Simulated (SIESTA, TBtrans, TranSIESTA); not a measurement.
**11 atomic layers of Si(001) between CoSi2(001) leads (relaxed at zero bias, lead layers held): electron transport**

Aim: the current through 11 atomic layers of Si(001) between CoSi2(001) leads (relaxed at zero bias, lead layers held) as the bias grows, with the potential solved under bias. The current runs along the third cell vector; the first and last atoms are layers of the leads.

Main program and level: SIESTA 5.4.2, TranSIESTA 5.4.2 and TBtrans 5.4.2; PBE, numerical atomic orbitals (DZP), PseudoDojo norm-conserving files converted to PSML; Green functions with half-infinite leads, in the first sound run; inputs show where later runs differ.

## 1. Set-up

The cell holds 49 atoms: 12 Co and 37 Si. Cell: a = 3.818 Å, b = 3.818 Å, c = 49.133 Å, α = 90.0°, β = 90.0°, γ = 90.0°. Regions: left electrode layer, 12 atoms (4 Co and 8 Si); scattering region, 25 atoms (4 Co and 21 Si); right electrode layer, 12 atoms (4 Co and 8 Si). The structure's axis is c.

## 2. Relaxing the channel

The cell was put together by a script, and a conductance hangs on how the channel binds, so the channel relaxes first, in a cell of fixed length. The input lists the atoms that are held; the electrode layers are among them, since they must match the electrode run.

File RELAX.fdf:

```
SystemLabel RELAX
NumberOfAtoms 49
NumberOfSpecies 2
%block ChemicalSpeciesLabel
  1 27 Co
  2 14 Si
%endblock ChemicalSpeciesLabel
LatticeConstant 1.0 Ang
%block LatticeVectors
  3.818377 0.000000 0.000000
  0.000000 3.818377 0.000000
  0.000000 0.000000 49.132500
%endblock LatticeVectors
AtomicCoordinatesFormat Ang
%block AtomicCoordinatesAndAtomicSpecies
  0.000000 0.000000 0.675000 1
  1.909188 0.000000 2.025000 2
  0.000000 1.909188 2.025000 2
  1.909188 1.909188 3.375000 1
  1.909188 0.000000 4.725000 2
  0.000000 1.909188 4.725000 2
  0.000000 0.000000 6.075000 1
  1.909188 0.000000 7.425000 2
  0.000000 1.909188 7.425000 2
  1.909188 1.909188 8.775000 1
  1.909188 0.000000 10.125000 2
  0.000000 1.909188 10.125000 2
  0.000000 0.000000 11.475000 1
  1.909188 0.000000 12.825000 2
  0.000000 1.909188 12.825000 2
  1.909188 1.909188 14.175000 1
  1.909188 0.000000 15.525000 2
  0.000000 1.909188 15.525000 2
  0.000000 0.000000 16.975000 2
  1.909188 0.000000 18.358250 2
  1.909188 1.909188 19.741500 2
  0.000000 1.909188 21.124750 2
  0.000000 0.000000 22.508000 2
  1.909188 0.000000 23.891250 2
  1.909188 1.909188 25.274500 2
  0.000000 1.909188 26.657750 2
  0.000000 0.000000 28.041000 2
  1.909188 0.000000 29.424250 2
  1.909188 1.909188 30.807500 2
  1.909188 0.000000 32.257500 2
  0.000000 1.909188 32.257500 2
  0.000000 0.000000 33.607500 1
  1.909188 0.000000 34.957500 2
  0.000000 1.909188 34.957500 2
  1.909188 1.909188 36.307500 1
  1.909188 0.000000 37.657500 2
  0.000000 1.909188 37.657500 2
  0.000000 0.000000 39.007500 1
  1.909188 0.000000 40.357500 2
  0.000000 1.909188 40.357500 2
  1.909188 1.909188 41.707500 1
  1.909188 0.000000 43.057500 2
  0.000000 1.909188 43.057500 2
  0.000000 0.000000 44.407500 1
  1.909188 0.000000 45.757500 2
  0.000000 1.909188 45.757500 2
  1.909188 1.909188 47.107500 1
  1.909188 0.000000 48.457500 2
  0.000000 1.909188 48.457500 2
%endblock AtomicCoordinatesAndAtomicSpecies
XC.Functional GGA
XC.Authors PBE
PAO.BasisSize DZP
PAO.EnergyShift 0.01 Ry
PAO.SplitNorm 0.15
Mesh.Cutoff 200 Ry
ElectronicTemperature 800 K
Spin non-polarized
MaxSCFIterations 100
SCF.MustConverge false
SCF.DM.Tolerance 0.001
SCF.H.Tolerance 0.01 eV
SCF.Mixer.Method Pulay
SCF.Mixer.Weight 0.05
SCF.Mixer.History 10
WriteMullikenPop 1
%block kgrid.MonkhorstPack
  3 0 0 0.0
  0 3 0 0.0
  0 0 1 0.0
%endblock kgrid.MonkhorstPack
MD.TypeOfRun Broyden
MD.Steps 20
MD.MaxForceTol 0.08 eV/Ang
MD.MaxDispl 0.15 Ang
Geometry.Must.Converge false
WriteForces true
WriteMDXmol true
%block Geometry.Constraints
  atom [1 -- 12]
  atom [38 -- 49]
%endblock Geometry.Constraints
```

The run is started by

```console
$ OMP_NUM_THREADS=1 mpirun -n 4 siesta RELAX.fdf > relax.out
```

Log:

```text
[set-up: chosen lines alone; mixer, timer, moment and ruler lines and repeats of a warning are left out throughout]
                           *  WELCOME TO SIESTA  *
reinit: Reading from file RELAX.fdf
reinit: System Label: RELAX
Semicore shell(s) with  8 electrons included in the valence for Co
%block PAO.Basis                 # Define Basis set
# WARNING: This information might be incomplete!
Co                    5                    # Species label, number of l-shells
 n=3   0   1                         # n, l, Nzeta
   2.290
   1.000
 n=4   0   2                         # n, l, Nzeta
   6.393      4.640
   1.000      1.000
 n=3   1   1                         # n, l, Nzeta
   2.537
   1.000
 n=4   1   1                         # n, l, Nzeta
   6.393
   1.000
 n=3   2   2                         # n, l, Nzeta
   3.921      2.439
   1.000      1.000
Si                    2                    # Species label, number of l-shells
 n=3   0   2                         # n, l, Nzeta
   5.392      3.847
   1.000      1.000
 n=3   1   2 P   1                   # n, l, Nzeta, Polarization, NzetaPol
   6.844      4.952
   1.000      1.000
%endblock PAO.Basis
siesta: System type = bulk
initatomlists: Number of atoms, orbitals, and projectors:     49   709   882
redata: Spin configuration                          = none
redata: Mesh Cutoff                                 =   200.0000 Ry
redata: Max. number of SCF Iter                     =      100
Total number of electrons:   352.000000
siesta: k-grid: Number of k-points = 5
  [ 1 -- 12 ]
  [ 38 -- 49 ]
                        Begin Broyden opt. move =      0
Attempting to read DM from file... Failed...
InitMesh: MESH = 36 x 36 x 432 = 559872
InitMesh: Mesh cutoff (required, used) =   200.000   213.664 Ry
[...]
iscf     Eharris(eV)        E_KS(eV)     FreeEng(eV)     dDmax    Ef(eV) dHmax(eV)
   scf:    1   -52815.973616   -53810.856285   -53811.548544  1.721705 -3.586691120.600439
   scf:    2    42407.330607   -23383.542885   -23384.069588  1.242008 -4.226443**********
   scf:    3   -51572.625161   -54054.126066   -54054.526673  1.383844 -4.270346105.034992
   scf:    4   -54083.035612   -54170.137713   -54170.561297  0.315120 -4.326419 36.973629
   scf:    5   -54230.198387   -54209.018838   -54209.379416  0.066130 -4.514771 20.321292
   scf:    6   -54212.300441   -54222.336461   -54222.639825  0.048567 -4.634240 14.528383
   scf:    7   -54212.353173   -54220.534085   -54220.830580  0.027380 -4.642058 20.377142
   scf:    8   -54226.838231   -54225.720644   -54226.011605  0.030813 -4.656187  7.002312
   scf:    9   -54226.497471   -54226.469035   -54226.762376  0.021090 -4.650881  1.453957
   scf:   10   -54226.544065   -54226.512708   -54226.806480  0.004026 -4.650615  1.061448
   scf:   11   -54226.705834   -54226.668783   -54226.964863  0.020151 -4.648955  1.924211
   scf:   12   -54227.192313   -54226.988927   -54227.292391  0.041228 -4.637200  0.905597
[... 137 or more further cycles, with the geometry moves between them ...]
   scf:    5   -54202.516537   -54184.521776   -54184.776172  0.089310 -4.603583 48.412163
   scf:    6   -54238.429249   -54225.416553   -54225.664946  0.065875 -4.591862 12.197261
   scf:    7   -54228.046356   -54227.478437   -54227.734213  0.027492 -4.587300  3.421229
   scf:    8   -54226.001513   -54227.173732   -54227.434673  0.016387 -4.581521  4.691147
   scf:    9   -54227.338731   -54227.582125   -54227.838504  0.019297 -4.576075  1.631559
   scf:   10   -54227.456542   -54227.537711   -54227.793598  0.003235 -4.577811  1.892531
   scf:   11   -54227.641123   -54227.600440   -54227.857895  0.004369 -4.578924  1.060556
   scf:   12   -54227.606919   -54227.620105   -54227.879009  0.003896 -4.578973  0.251574
   scf:   13   -54227.621015   -54227.621413   -54227.880076  0.000854 -4.579207  0.078660
   scf:   14   -54227.621427   -54227.621442   -54227.880163  0.000190 -4.579284  0.023153
   scf:   15   -54227.621259   -54227.621361   -54227.880179  0.000152 -4.579456  0.017808
   scf:   16   -54227.621356   -54227.621360   -54227.880187  0.000044 -4.579485  0.003977
SCF Convergence by DM+H criterion
max |DM_out - DM_in|         :     0.0000436343
max |H_out - H_in|      (eV) :     0.0039771443
SCF cycle converged after 16 iterations
[...]
siesta: E_KS(eV) =           -54227.6214
[...]
Max    0.079120    constrained
[...]
outcoor: Relaxed atomic coordinates (Ang):
[...]
siesta: Final energy (eV):
siesta:  Band Struct. =   -9166.519643
siesta:       Kinetic =   23777.023861
siesta:       Hartree =  142772.837347
siesta:         Edftu =       0.000000
siesta:       Eso     =       0.000000
siesta:    Ext. field =       0.000000
siesta:         Exch. =  -10127.466683
siesta:         Corr. =    -627.655610
siesta:     Bulk bias =       0.000000
siesta:   Exch.-corr. =  -10755.122294
siesta:  Ion-electron = -309934.569237
siesta:       Ion-ion =   99912.208962
siesta:       Ekinion =       0.000000
siesta: D3 dispersion =       0.000000
siesta:         Total =  -54227.621360
siesta:         Fermi =      -4.579485
[...]
WARNING: BASIS_ENTHALPY and BASIS_HARRIS_ENTHALPY files are deprecated. They will be removed in future releases.
[...]
Job completed
Job completed
```

Wall time 11 min (4 MPI ranks of Arm Neoverse V2, shared host); peak memory 1.3 GiB.

Relaxation path:

| step | energy less that of the first step (eV) |
| --- | --- |
| 1 | 0.0000 |
| 2 | -0.1313 |
| 3 | -0.3233 |
| 4 | -0.3049 |
| 5 | -0.4073 |
| 6 | -0.4464 |
| 7 | -0.4828 |
| 8 | -0.4950 |

The atoms that moved most (Å):

| atom | dx | dy | dz | length |
| --- | --- | --- | --- | --- |
| Si30 | 0.000 | 0.000 | 0.237 | 0.237 |
| Si17 | 0.000 | 0.000 | -0.234 | 0.234 |
| Si28 | 0.000 | 0.000 | -0.112 | 0.112 |
| Si20 | 0.000 | 0.000 | 0.112 | 0.112 |
| Si33 | 0.000 | 0.000 | 0.095 | 0.095 |
| Si21 | 0.000 | 0.000 | 0.092 | 0.092 |
| Si27 | 0.000 | 0.000 | -0.092 | 0.092 |
| Si14 | 0.000 | 0.000 | -0.087 | 0.087 |

This step gave:

```yaml
free_energy: -54227.8802 eV
fermi_energy: -4.579 eV
orbitals: 709
largest_force_component_on_a_free_atom: 0.07912 eV/Å
geometry_steps: 9
```

The path lists 8 of the run's 9 geometries; the energy of the last one is missing from the table. From the first geometry to the last the energy changes by -0.510 eV.

## 3. One principal layer of the lead

This step: PBE, numerical atomic orbitals (DZP), PseudoDojo norm-conserving files converted to PSML; periodic bulk run (SIESTA 5.4.2).

System of this step: principal layer of the lead. The cell holds 12 atoms: 4 Co and 8 Si. Its edges and angles: a = 3.818 Å, b = 3.818 Å, c = 10.800 Å, α = 90.0°, β = 90.0°, γ = 90.0°. The structure's axis is c.

The half-infinite leads enter through self-energies, which come from the Hamiltonian of one bulk principal layer. This run also gives the lead's Fermi level, to which the junction is matched.

File ELEC.fdf:

```
SystemLabel ELEC
NumberOfAtoms 12
NumberOfSpecies 2
%block ChemicalSpeciesLabel
  1 27 Co
  2 14 Si
%endblock ChemicalSpeciesLabel
LatticeConstant 1.0 Ang
%block LatticeVectors
  3.818377 0.000000 0.000000
  0.000000 3.818377 0.000000
  0.000000 0.000000 10.800000
%endblock LatticeVectors
AtomicCoordinatesFormat Ang
%block AtomicCoordinatesAndAtomicSpecies
  0.000000 0.000000 0.675000 1
  1.909188 0.000000 2.025000 2
  0.000000 1.909188 2.025000 2
  1.909188 1.909188 3.375000 1
  1.909188 0.000000 4.725000 2
  0.000000 1.909188 4.725000 2
  0.000000 0.000000 6.075000 1
  1.909188 0.000000 7.425000 2
  0.000000 1.909188 7.425000 2
  1.909188 1.909188 8.775000 1
  1.909188 0.000000 10.125000 2
  0.000000 1.909188 10.125000 2
%endblock AtomicCoordinatesAndAtomicSpecies
XC.Functional GGA
XC.Authors PBE
PAO.BasisSize DZP
PAO.EnergyShift 0.01 Ry
PAO.SplitNorm 0.15
Mesh.Cutoff 300 Ry
ElectronicTemperature 300 K
Spin non-polarized
MaxSCFIterations 200
SCF.MustConverge true
SCF.DM.Tolerance 0.0001
SCF.H.Tolerance 0.001 eV
SCF.Mixer.Method Pulay
SCF.Mixer.Weight 0.05
SCF.Mixer.History 10
WriteMullikenPop 1
%block kgrid.MonkhorstPack
  6 0 0 0.0
  0 6 0 0.0
  0 0 10 0.0
%endblock kgrid.MonkhorstPack
Diag.ParallelOverK true
TS.HS.Save true
TS.DE.Save true
```

The run is started by

```console
$ OMP_NUM_THREADS=1 mpirun -n 4 siesta ELEC.fdf > main.lead.out
```

Log:

```text
[set-up: chosen lines alone; mixer, timer, moment and ruler lines and repeats of a warning are left out throughout]
                           *  WELCOME TO SIESTA  *
reinit: Reading from file ELEC.fdf
reinit: System Label: ELEC
Semicore shell(s) with  8 electrons included in the valence for Co
%block PAO.Basis                 # Define Basis set
# WARNING: This information might be incomplete!
Co                    5                    # Species label, number of l-shells
 n=3   0   1                         # n, l, Nzeta
   2.290
   1.000
 n=4   0   2                         # n, l, Nzeta
   6.393      4.640
   1.000      1.000
 n=3   1   1                         # n, l, Nzeta
   2.537
   1.000
 n=4   1   1                         # n, l, Nzeta
   6.393
   1.000
 n=3   2   2                         # n, l, Nzeta
   3.921      2.439
   1.000      1.000
Si                    2                    # Species label, number of l-shells
 n=3   0   2                         # n, l, Nzeta
   5.392      3.847
   1.000      1.000
 n=3   1   2 P   1                   # n, l, Nzeta, Polarization, NzetaPol
   6.844      4.952
   1.000      1.000
%endblock PAO.Basis
siesta: System type = bulk
initatomlists: Number of atoms, orbitals, and projectors:     12   180   216
redata: Spin configuration                          = none
redata: Mesh Cutoff                                 =   300.0000 Ry
redata: Max. number of SCF Iter                     =      200
Total number of electrons:   100.000000
siesta: k-grid: Number of k-points = 204
Attempting to read DM from file... Failed...
InitMesh: MESH = 40 x 40 x 120 = 192000
InitMesh: Mesh cutoff (required, used) =   300.000   303.294 Ry
[...]
iscf     Eharris(eV)        E_KS(eV)     FreeEng(eV)     dDmax    Ef(eV) dHmax(eV)
   scf:    1   -17337.696139   -17514.183386   -17514.199638  1.616699 -3.500146 27.262870
   scf:    2   -17588.814300   -17556.386877   -17556.396605  0.120697 -4.031516 16.271260
   scf:    3   -17582.157859   -17578.273047   -17578.280207  0.138075 -4.720386  1.188243
   scf:    4   -17575.956639   -17577.640749   -17577.646735  0.072906 -4.859478  2.788748
   scf:    5   -17578.757928   -17578.605517   -17578.612808  0.067756 -4.715268  0.025849
   scf:    6   -17578.592844   -17578.600794   -17578.608200  0.001456 -4.706260  0.224586
   scf:    7   -17578.601969   -17578.605175   -17578.612412  0.003162 -4.719783  0.080013
   scf:    8   -17578.605386   -17578.605283   -17578.612524  0.000053 -4.719428  0.072198
   scf:    9   -17578.605794   -17578.605732   -17578.613014  0.000480 -4.716276  0.003741
mix: Pulay -- inversion failed, > SVD [rank/size] 4 / 8
   scf:   10   -17578.605729   -17578.605731   -17578.613016  0.000027 -4.716100  0.000214
SCF Convergence by DM+H criterion
max |DM_out - DM_in|         :     0.0000269437
max |H_out - H_in|      (eV) :     0.0002135394
SCF cycle converged after 10 iterations
[...]
siesta: E_KS(eV) =           -17578.6057
[...]
Max    0.000006    constrained
[...]
siesta: Final energy (eV):
siesta:  Band Struct. =   -2894.602665
siesta:       Kinetic =    7741.934345
siesta:       Hartree =    6488.259150
siesta:         Edftu =       0.000000
siesta:       Eso     =       0.000000
siesta:    Ext. field =       0.000000
siesta:         Exch. =   -3214.544575
siesta:         Corr. =    -186.559259
siesta:     Bulk bias =       0.000000
siesta:   Exch.-corr. =   -3401.103835
siesta:  Ion-electron =  -20954.285678
siesta:       Ion-ion =   -7453.409713
siesta:       Ekinion =       0.000000
siesta: D3 dispersion =       0.000000
siesta:         Total =  -17578.605731
siesta:         Fermi =      -4.716100
[...]
WARNING: BASIS_ENTHALPY and BASIS_HARRIS_ENTHALPY files are deprecated. They will be removed in future releases.
[...]
Mulliken Atomic Populations:
Atom #   charge [q] valence [e]  Species
     1     0.385377   16.614623  Co
     2    -0.192689    4.192689  Si
     3    -0.192689    4.192689  Si
     4     0.385377   16.614623  Co
     5    -0.192689    4.192689  Si
     6    -0.192689    4.192689  Si
     7     0.385377   16.614623  Co
     8    -0.192689    4.192689  Si
     9    -0.192689    4.192689  Si
    10     0.385377   16.614623  Co
    11    -0.192689    4.192689  Si
    12    -0.192688    4.192688  Si
--------------------
 Total    -0.000000
[...]
Job completed
Job completed
```

Wall time 26 s (4 MPI ranks); peak memory 0.89 GiB.

This step gave:

- free energy: -17578.6130 eV
- Fermi energy: -4.716 eV
- orbitals: 180
- largest coupling past the next principal layer: 0 eV

SIESTA lists orbital radii in bohr. The longest on the lead's atoms, 6.84 bohr, is 3.62 Å, so two such orbitals overlap up to 7.24 Å; the nearest atoms of layers two apart are 12.30 Å apart. The projectors of the pseudopotentials let the Hamiltonian reach a little farther than the overlap.

A principal layer may touch only the next one. The stored Hamiltonian has no element past the next layer.

(Part 1 of 3 ends here.)

[Logs are printed without paths, hosts, clocks, repeated set-up lines and the standing remarks that a program may print on its own settings, such as how far it seeks lower states.]

[Hosts, paths, dates, database ids (printed as entryN), source tags and the programs' standing remarks are cut or masked in the printed files.]

[The hand estimate by Mott's formula is printed only where it lies within 25 % of the full integral.]
